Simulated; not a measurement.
# The F-CC-F chair bilayer (AA) under a gate

How does the F-CC-F chair bilayer (AA) take up charge from its gate?

Main program and level: unnamed code; plane-wave DFT, PBE-D3(BJ), built-in PAW.

### Step 1. Starting point

The cell holds 8 atoms: 4 F and 4 C. Cell: a = 2.508 Å, b = 2.508 Å, c = 49.033 Å, α = 90.0°, β = 90.0°, γ = 120.0°. Regions: layer 1: F-CC-F chair, 4 atoms (2 F and 2 C); layer 2: F-CC-F chair, 4 atoms (2 F and 2 C). Vacuum lies along c.

### Step 2. Relaxation

The starting cell is a guess, so the in-plane lattice and the atoms are relaxed first, with the slab cut off from its images along the normal.

The input, input.yaml:

```yaml
crystal:
  lattice:
    - [2.508, 0.0, 0.0]
    - [-1.254, 2.1719917127, 0.0]
    - [0.0, 0.0, 49.0333333347]
  atoms:
    - { symbol: F, position: [0.6666666667, 0.3333333333, 0.407885792] }
    - { symbol: C, position: [0.6666666667, 0.3333333333, 0.4350101972] }
    - { symbol: C, position: [0.3333333333, 0.6666666667, 0.4453433039] }
    - { symbol: F, position: [0.3333333333, 0.6666666667, 0.4724677091] }
    - { symbol: F, position: [0.6666666667, 0.3333333333, 0.5275322909] }
    - { symbol: C, position: [0.6666666667, 0.3333333333, 0.5546566961] }
    - { symbol: C, position: [0.3333333333, 0.6666666667, 0.5649898028] }
    - { symbol: F, position: [0.3333333333, 0.6666666667, 0.592114208] }
  periodic: [true, true, false]
kpoints:
  mp_grid: { grid: [18, 18, 1] }
hamiltonian:
  xc: pbe
  dispersion: d3bj
scf:
  occupations: { method: fermi_dirac, width: 0.05 }
  convergence: { dr2_threshold: 1.0e-09 }
relax:
  f_tol: 0.004
  max_steps: 90
  cell: {}
output:
  write_potential: true
  write_density: true
  volumetric_format: npy
```

On the command line:

```
> dft run input.yaml --threads 4 --pin off --max-ram 16384MiB --backend cpu --events-out ev --progress --plain --runs-dir out
```

Numbers of over 12 decimals in the logs are rounded to 6 here.

Output:

```text
Warning: relax.cell: scf.convergence.dr2_threshold = 1e-9 eV is looser than the 2.20831122508e-10 eV advised for a relaxation that steers and ends on the stress (1e-10 eV for each atom of the cell: 8, times the square of relax.cell.stress_2d_tol = 0.05 N/m over 19.0 Å (the atoms' height at the walk's start and 5 Å past either face), 2.627e-2 GPa, over a crystal's default 0.05). What an SCF threshold leaves in a stress goes as its square root, and in the free energy as the threshold itself, and one threshold admits the most on a small cell: [figures from the program's tests cut] Set scf.convergence.dr2_threshold to 2.20831122508e-10 eV or tighter. [rest of the remark cut]
Engine: dft, aarch64-unknown-linux-gnu
Pseudopotentials: kind: paw
Pseudopotential: F, paw, valence charge 7, recommended cutoff 420 eV (normal), F.paw
Pseudopotential: C, paw, valence charge 4, recommended cutoff 420 eV (normal), C.paw
Functional definition: PBE
  parameter kappa = 0.804
  parameter beta = 0.066725
  exchange = pbe_x(kappa = kappa, mu = beta*pi^2/3)
  correlation = pbe_c(beta = beta)
Crystal: 8 atoms, lattice volume = 267.102 Å³
Basis set: ecut = 420 eV, 5233 PW (Γ), exchange–correlation on 36×36×720 points (8 copies of the dense FFT grid, shifted against one another)
Bands: 30, of which v1, the nominal top of the filled ones, is band 22 counted from 1 (21 counted from 0)
Symmetry: 12 space group operations
Space group: P-3m1 (ITA 164), of the structure as read, at distance tolerance 6.4e-5 Å
k-points: 37 of 324
Non-local potential: F, projectors of the file, l = 0: 2, l = 1: 2, l = 2: 1
Non-local potential: C, projectors of the file, l = 0: 2, l = 1: 2, l = 2: 1
PAW form: soft (Blöchl's): semilocal exchange-correlation on the pseudo side does not see the compensation charge
PAW one-centre angular grid: F, 110 points (default); XC on 64 Gauss nodes
PAW one-centre angular grid: C, 110 points (default); XC on 64 Gauss nodes
Initial density: superposition of atomic densities (neutral atoms: chi_scale 0, normalization atom), corrected by the library's trained network
Initial wavefunctions: pseudopotential atomic-orbital guess
Functional: x = pbe(κ = 0.804, μ = 0.219515), c = pbe(β = 0.066725)
SCF iter   1: F=—  HF=-4232.880034 eV  |F-HF|=—  |Δ(HF+E_count)|=         —  Δρ=4.64e-3  dr2=2.27e-2  ethr=1.77e-3  ⟨swp⟩=12.8  Hψ=8721  notcnv=0  defer=37
preconditioner: auto → Resta (q_TF=auto, 2.020 Å⁻¹)  ε∞=1.6  [insulator: Δε(μ)=3.167 eV  Ē_g=19.320 eV  σ=0.050 eV  W_gap=1.00  n_scr=30 (ndim 8)  ℏωp=15.1 eV  f_vac=0.760  D(μ)=0.00/eV (n_scr^D=0)  ε∞_Penn≈1.6  vacuum switching on, ρ_ref=2.7e-2 e/Å³]
SCF iter   2: F=—  HF=-4232.878169 eV  |F-HF|=—  |Δ(HF+E_count)|=   1.86e-3  Δρ=2.20e-3  dr2=5.09e-3  ethr=5.15e-5  ⟨swp⟩=4.3  Hψ=3098  notcnv=0  defer=111
SCF iter   3: F=—  HF=-4232.878690 eV  |F-HF|=—  |Δ(HF+E_count)|=   5.21e-4  Δρ=8.22e-4  dr2=1.10e-3  ethr=1.16e-5  ⟨swp⟩=2.9  Hψ=2201  notcnv=0  defer=110
SCF iter   4: F=—  HF=-4232.879096 eV  |F-HF|=—  |Δ(HF+E_count)|=   4.05e-4  Δρ=9.05e-5  dr2=1.20e-5  ethr=2.50e-6  ⟨swp⟩=4.2  Hψ=2569  notcnv=0  defer=110
SCF iter   5: F=—  HF=-4232.879142 eV  |F-HF|=—  |Δ(HF+E_count)|=   4.59e-5  Δρ=5.71e-5  dr2=9.35e-6  ethr=2.73e-8  ⟨swp⟩=3.6  Hψ=2819  notcnv=0  defer=116
SCF iter   6: F=—  HF=-4232.879132 eV  |F-HF|=—  |Δ(HF+E_count)|=   9.69e-6  Δρ=1.66e-5  dr2=5.56e-7  ethr=2.12e-8  ⟨swp⟩=2.4  Hψ=1646  notcnv=0  defer=116
SCF iter   7: F=—  HF=-4232.879075 eV  |F-HF|=—  |Δ(HF+E_count)|=   5.74e-5  Δρ=5.52e-6  dr2=3.77e-8  ethr=1.26e-9  ⟨swp⟩=3.5  Hψ=2267  notcnv=0  defer=116
SCF iter   8: F=—  HF=-4232.879075 eV  |F-HF|=—  |Δ(HF+E_count)|=   1.01e-7  Δρ=1.35e-6  dr2=4.08e-9  ethr=8.56e-11  ⟨swp⟩=3.1  Hψ=2241  notcnv=0  defer=116
SCF iter   9: F=-4232.879075 eV  HF=-4232.879075 eV  |F-HF|=2.44e-10  |Δ(HF+E_count)|=  6.22e-10  Δρ=4.75e-7  dr2=2.60e-10  ethr=2.27e-12  ⟨swp⟩=11.2  Hψ=8440  notcnv=0
SCF 1 converged in 9 iterations: F = -4232.879075 eV  dr2 = 2.60e-10
  greatest PAW one-centre occupation: 0.935 electrons in one spin orbital (limit 2), on the F atom at site 4 (counted from 0), in its partial waves of l = 0
relax step   1: F+E_penalty+E_count = -4232.87907474 eV  Δ(F+E_penalty+E_count) = +0.000e0 eV  max|allowed force component| = 1.755e0 eV/Å  Δτ_max = 0.0000 Å  P = +22.242 N/m  Ω = 267.102 Å³  fix = [c, alpha, beta]  reactions: c +0.000 N/m  (9 SCF iters, accepted)
Crystal: 8 atoms, lattice volume = 279.014 Å³
Basis set: ecut = 420 eV, 5593 PW (Γ), exchange–correlation on 36×36×720 points (8 copies of the dense FFT grid, shifted against one another)
Initial density: handed on by an earlier stage of this run
Initial wavefunctions: those handed on with the density
iter 1 solved again at ethr=1.89e-4 eV; its pass at ethr=3.10e-3 eV (dr2=8.33e-2 eV) is discarded
SCF iter   1: F=—  HF=-4233.192666 eV  |F-HF|=—  |Δ(HF+E_count)|=         —  Δρ=6.70e-3  dr2=8.41e-2  ethr=1.89e-4  ⟨swp⟩=3.9  Hψ=7811  notcnv=0  defer=10
preconditioner: auto → Resta (q_TF=auto, 2.005 Å⁻¹)  ε∞=1.6  [insulator: Δε(μ)=3.067 eV  Ē_g=18.832 eV  σ=0.050 eV  W_gap=1.00  n_scr=30 (ndim 8)  ℏωp=14.7 eV  f_vac=0.762  D(μ)=0.00/eV (n_scr^D=0)  ε∞_Penn≈1.6  vacuum switching on, ρ_ref=2.6e-2 e/Å³]
SCF iter   2: F=—  HF=-4233.169487 eV  |F-HF|=—  |Δ(HF+E_count)|=   2.32e-2  Δρ=2.90e-3  dr2=9.24e-3  ethr=1.89e-4  ⟨swp⟩=4.6  Hψ=2322  notcnv=0  defer=14
SCF iter   3: F=—  HF=-4233.169153 eV  |F-HF|=—  |Δ(HF+E_count)|=   3.33e-4  Δρ=1.16e-3  dr2=1.70e-3  ethr=2.10e-5  ⟨swp⟩=2.9  Hψ=2625  notcnv=0  defer=19
SCF iter   4: F=—  HF=-4233.168955 eV  |F-HF|=—  |Δ(HF+E_count)|=   1.98e-4  Δρ=3.51e-4  dr2=1.50e-4  ethr=3.87e-6  ⟨swp⟩=3.1  Hψ=2182  notcnv=0  defer=21
SCF iter   5: F=—  HF=-4233.169014 eV  |F-HF|=—  |Δ(HF+E_count)|=   5.90e-5  Δρ=8.84e-5  dr2=1.96e-5  ethr=3.41e-7  ⟨swp⟩=3.2  Hψ=2363  notcnv=0  defer=21
SCF iter   6: F=—  HF=-4233.169035 eV  |F-HF|=—  |Δ(HF+E_count)|=   2.15e-5  Δρ=3.58e-5  dr2=3.08e-6  ethr=4.46e-8  ⟨swp⟩=3.1  Hψ=2180  notcnv=0  defer=21
SCF iter   7: F=—  HF=-4233.168976 eV  |F-HF|=—  |Δ(HF+E_count)|=   5.98e-5  Δρ=1.04e-5  dr2=1.68e-7  ethr=7.00e-9  ⟨swp⟩=3.0  Hψ=2036  notcnv=0  defer=21
SCF iter   8: F=—  HF=-4233.168976 eV  |F-HF|=—  |Δ(HF+E_count)|=   1.63e-7  Δρ=3.53e-6  dr2=1.24e-8  ethr=3.82e-10  ⟨swp⟩=3.0  Hψ=2283  notcnv=0  defer=22
SCF iter   9: F=-4233.168976 eV  HF=-4233.168976 eV  |F-HF|=3.28e-10  |Δ(HF+E_count)|=   1.72e-8  Δρ=5.17e-7  dr2=3.42e-10  ethr=2.27e-12  ⟨swp⟩=9.5  Hψ=9612  notcnv=0
SCF 2 converged in 9 iterations: F = -4233.168976 eV  dr2 = 3.42e-10
[...]
relax step   6: F+E_penalty+E_count = -4233.21339993 eV  Δ(F+E_penalty+E_count) = -1.125e-4 eV  max|allowed force component| = 3.265e-3 eV/Å  Δτ_max = 0.0003 Å  P = +0.011 N/m  Ω = 284.555 Å³  energy of the carried Pulay correction = -3.331e-2 eV  fix = [c, alpha, beta]  reactions: c +0.000 N/m  (6 SCF iters, accepted)
relax step   7: F+E_penalty+E_count = -4233.26614436 eV  Δ(F+E_penalty+E_count) = -5.274e-2 eV  max|allowed force component| = 9.242e-3 eV/Å  Δτ_max = 0.0000 Å  P = +1.913 N/m  Ω = 284.555 Å³  fix = [c, alpha, beta]  reactions: c +0.000 N/m  stress off target by 1.91e0 N/m on what of the cell is left free  SCF on the basis re-selected at this cell (its energy is not comparable with the rows above)  (7 SCF iters)
relax step   8: F+E_penalty+E_count = -4233.26521230 eV  Δ(F+E_penalty+E_count) = +9.321e-4 eV  max|allowed force component| = 4.283e-4 eV/Å  Δτ_max = 0.0013 Å  P = +0.226 N/m  Ω = 286.290 Å³  energy of the carried Pulay correction = -3.285e-3 eV  fix = [c, alpha, beta]  reactions: c +0.000 N/m  (8 SCF iters, accepted)
relax step   9: F+E_penalty+E_count = -4233.26479108 eV  Δ(F+E_penalty+E_count) = +4.212e-4 eV  max|allowed force component| = 1.071e-4 eV/Å  Δτ_max = 0.0005 Å  P = +0.003 N/m  Ω = 286.524 Å³  energy of the carried Pulay correction = -3.741e-3 eV  fix = [c, alpha, beta]  reactions: c +0.000 N/m  (7 SCF iters, accepted)
relax step  10: F+E_penalty+E_count = -4233.26867749 eV  Δ(F+E_penalty+E_count) = -3.886e-3 eV  max|allowed force component| = 5.580e-4 eV/Å  Δτ_max = 0.0000 Å  P = +0.056 N/m  Ω = 286.524 Å³  fix = [c, alpha, beta]  reactions: c +0.000 N/m  stress off target by 5.61e-2 N/m on what of the cell is left free  SCF on the basis re-selected at this cell (its energy is not comparable with the rows above)  (5 SCF iters)
relax step  11: F+E_penalty+E_count = -4233.26857220 eV  Δ(F+E_penalty+E_count) = +1.053e-4 eV  max|allowed force component| = 3.599e-5 eV/Å  Δτ_max = 0.0002 Å  P = +0.000 N/m  Ω = 286.583 Å³  energy of the carried Pulay correction = -1.074e-4 eV  fix = [c, alpha, beta]  reactions: c +0.000 N/m  (6 SCF iters, accepted)
iter 1 solved again at ethr=1.72e-7 eV; its pass at ethr=3.10e-3 eV (dr2=7.57e-5 eV) is discarded
SCF iter   1: F=—  HF=-4233.268640 eV  |F-HF|=—  |Δ(HF+E_count)|=         —  Δρ=1.96e-6  dr2=1.96e-9  ethr=1.72e-7  ⟨swp⟩=5.8  Hψ=13228  notcnv=0
eigensolver tolerance schedule: the retry pair's looser diagonalisation over-reported the residual by 38655.85 of it (diagonalisation noise at an unbounded share of the residual, at the tolerance the schedule requests for it); recorded, not acted on — ethr = c·dr2/N_el stays at c = 1.0e-1
preconditioner: auto → Resta (q_TF=auto, 1.996 Å⁻¹)  ε∞=1.6  [insulator: Δε(μ)=3.090 eV  Ē_g=18.420 eV  σ=0.050 eV  W_gap=1.00  n_scr=30 (ndim 8)  ℏωp=14.5 eV  f_vac=0.760  D(μ)=0.00/eV (n_scr^D=0)  ε∞_Penn≈1.6  vacuum switching on, ρ_ref=2.5e-2 e/Å³]
SCF iter   2: F=—  HF=-4233.268679 eV  |F-HF|=—  |Δ(HF+E_count)|=   3.92e-5  Δρ=7.40e-7  dr2=3.70e-10  ethr=2.27e-12  ⟨swp⟩=18.5  Hψ=13558  notcnv=0
SCF iter   3: F=-4233.268679 eV  HF=-4233.268679 eV  |F-HF|=1.21e-10  |Δ(HF+E_count)|=  3.64e-10  Δρ=3.76e-7  dr2=8.06e-11  ethr=1.00e-12  ⟨swp⟩=7.8  Hψ=7493  notcnv=0
SCF 12 converged in 3 iterations: F = -4233.268679 eV  dr2 = 8.06e-11
relax step  12: F+E_penalty+E_count = -4233.26867936 eV  Δ(F+E_penalty+E_count) = -1.072e-4 eV  max|allowed force component| = 6.705e-5 eV/Å  Δτ_max = 0.0000 Å  P = +0.001 N/m  Ω = 286.583 Å³  fix = [c, alpha, beta]  reactions: c +0.000 N/m  stress off target by 1.30e-3 N/m on what of the cell is left free  SCF on the basis re-selected at this cell (its energy is not comparable with the rows above)  (3 SCF iters)
basis re-selected at this cell: Δ(F+E_penalty+E_count) = -1.072e-4 eV, ΔP = +0.001 N/m vs the last step (what re-selecting the basis moved, of the pressure what is left beyond the Pulay correction that the steps carried, after the strain that the cell walked since its last selection, with what the two solves' SCF thresholds leave and, on support functions, any second-order correction that the steps lacked; it is no m [...]
WARN: The output density's exchange-correlation potential varies sharply where the density is thin. Do not read a vacuum level from v_tot or v_xc, or from such a field of the output density. On a cell that repeats whose density bears no net charge and no dipole along the vacuum's axis use v_es (v_loc + v_h of the components); under efield.dipole_correction with no amplitude use v_es + v_field, which holds any externa [...]
SCF converged after 3 iterations
Free energy (F): -4233.268679 eV
Harris-Foulkes:  -4233.268679 eV  (|F-HF|=1.21e-10)
Internal energy: -4233.268679 eV  (E = F + TS)
E sigma→0 (E₀):  -4233.268679 eV
Fermi energy:    -6.105242 eV
--- Per-component energies (eV) ---
  E_band       = -764.588980
  E_kinetic    = 1183.141641
  E_local      = -257546.550205  (includes V_loc(G=0)·N_el)
  E_nonlocal   = 399.047184
  E_hartree    = 128066.104311
  E_xc         = -508.206666
  E_vxc        = -643.418349  (∫ρ·V_xc dr)
  E_paw        = -1197.472534  (= ΣΔE_a)
  E_vpaw       = -289.025285  (= ΣTr[D̂ρ^β])
  E_aug_tail   = 0.008284  (compensation charges beyond the density's cutoff)
  E_ewald      = 125371.304460
  E_disp       = -0.645155  (pairwise vdW)
  E_smearing   = -0.000000  (= −TS)
  E_closure    = -0.000000  (closes the sum)
  Σ components = -4233.268679   (vs F -4233.268679, Δ=0.00e0)
--- Forces (eV/Å), atoms counted from 1 ---
  atom   1  F      0.00000000    -0.00000000     0.00004238
  atom   2  C     -0.00000000     0.00000000    -0.00006705
  atom   3  C      0.00000000    -0.00000000     0.00005884
  atom   4  F      0.00000000     0.00000000    -0.00005965
  atom   5  F     -0.00000000    -0.00000000     0.00005965
  atom   6  C      0.00000000     0.00000000    -0.00005884
  atom   7  C     -0.00000000    -0.00000000     0.00006705
  atom   8  F      0.00000000     0.00000000    -0.00004238
  max |Σ_I F_I| component: 7.40e-17 eV/Å
--- 2D stress c σ (N/m, compression-positive) ---
        0.001299       0.000000      -0.000000
        0.000000       0.001299      -0.000000
       -0.000000      -0.000000       0.000000
  P = ½ c Tr σ = 0.0013 N/m
--- Band table (eV; the first three rows and the last of 37) ---
  k-point 0: bands = [... 18 lower, -7.6989, -7.6989, -7.6929, -7.6929, -4.6029, -4.3317, -0.2935, -0.2935, ... 4 higher]
  k-point 1: bands = [... 18 lower, -7.9193, -7.9124, -7.7769, -7.7698, -4.4246, -4.1515, -0.2774, -0.2699, ... 4 higher]
  k-point 2: bands = [... 18 lower, -8.4587, -8.4520, -7.9771, -7.9678, -4.0075, -3.7408, -0.2264 (-0.2264°), -0.1927 (-0.1927°), ... 4 higher]
  k-point 36: bands = [... 18 lower, -11.3289, -11.3289, -10.7333, -10.6639, 1.2291, 1.2291, 1.2861, 1.2861, ... 4 higher]
  ° read free of the cell's end (the report's vacuum.weakly_bound_levels)
--- Relaxed structure (9 steps of the walk, 9 accepted, 3 SCFs on fresh bases) ---
  F+E_penalty+E_count = -4233.26867936 eV   max|allowed force component| = 6.705e-5 eV/Å   (the final SCF, on the basis selected at the relaxed cell)
  cell:  # Å, volume = 286.5831 Å³
    - [2.597851, 0, 0]
    - [-1.298926, 2.249805, 0]
    - [0, 0, 49.0333333347]
  atoms:
    - { symbol: F, position: [0.666667, 0.333333, 0.406455] }
    - { symbol: C, position: [0.666667, 0.333333, 0.434425] }
    - { symbol: C, position: [0.333333, 0.666667, 0.444462] }
    - { symbol: F, position: [0.333333, 0.666667, 0.472426] }
    - { symbol: F, position: [0.666667, 0.333333, 0.527574] }
    - { symbol: C, position: [0.666667, 0.333333, 0.555538] }
    - { symbol: C, position: [0.333333, 0.666667, 0.565575] }
    - { symbol: F, position: [0.333333, 0.666667, 0.593545] }
```

Run time: 67 s. Hardware: 4 threads of Arm Neoverse V1, shared host; peak memory 0.75 GiB.

The steps of the relaxation:

```csv
step,energy less that of the first step (eV),largest force component (eV/Å),volume (Å³)
1,0.0000,1.7545,267.10
2,-0.2899,0.8312,279.01
3,-0.3344,0.1545,283.75
4,-0.3335,0.0256,284.92
5,-0.3342,0.0101,284.61
6,-0.3343,0.0033,284.55
7*,-0.3871,0.0092,284.55
8,-0.3861,0.0004,286.29
9,-0.3857,0.0001,286.52
10*,-0.3896,0.0006,286.52
11,-0.3895,0.0000,286.58
12*,-0.3896,0.0001,286.58
```

Relaxation steps marked * repeat the geometry before them on a plane-wave basis chosen anew for their cell, so energy and pressure can jump there.

The run keeps the 12 symmetry operations that it works with, so distortions that break them were not tested.

```csv
cell as run,before,after,change
a (Å),2.508,2.598,+3.6 %
b (Å),2.508,2.598,+3.6 %
```

The atoms that moved most (Å, along periodic axes as changes of fractional coordinates times the final cell, across vacuum about the mean position):

```csv
atom,dx,dy,dz,length
F8,0.000,0.000,0.070,0.070
F1,0.000,0.000,-0.070,0.070
C6,0.000,0.000,0.043,0.043
C3,0.000,0.000,-0.043,0.043
C2,0.000,0.000,-0.029,0.029
C7,0.000,0.000,0.029,0.029
```

The relaxed structure:

```cif
data_structure
_symmetry_space_group_name_H-M 'P 1'
_symmetry_Int_Tables_number 1
_cell_length_a 2.5979
_cell_length_b 2.5979
_cell_length_c 49.0333
_cell_angle_alpha 90.000
_cell_angle_beta 90.000
_cell_angle_gamma 120.000
_cell_volume 286.58
loop_
_atom_site_label
_atom_site_type_symbol
_atom_site_fract_x
_atom_site_fract_y
_atom_site_fract_z
_atom_site_occupancy
F1 F 0.66667 0.33333 0.40646 1
C2 C 0.66667 0.33333 0.43443 1
C3 C 0.33333 0.66667 0.44446 1
F4 F 0.33333 0.66667 0.47243 1
F5 F 0.66667 0.33333 0.52757 1
C6 C 0.66667 0.33333 0.55554 1
C7 C 0.33333 0.66667 0.56557 1
F8 F 0.33333 0.66667 0.59354 1
```

Numbers from this step:

```
gap on the k-mesh : 3.090 eV
```

The lattice constant a goes from 2.508 to 2.598 Å.

[end of part 1 of 3]

[Logs are printed without paths, hosts, clocks, repeated set-up lines and the standing remarks that a program may print on its own settings, such as how far it seeks lower states.]

[Hosts, paths, dates, database ids (printed as entryN), source tags and the programs' standing remarks are cut or masked in the printed files.]

[Maps of the electrostatic potential energy from the program leave out the sawtooth potential of an applied field or a dipole correction, so their vacuum need not be flat; planar profiles and work functions include it.]
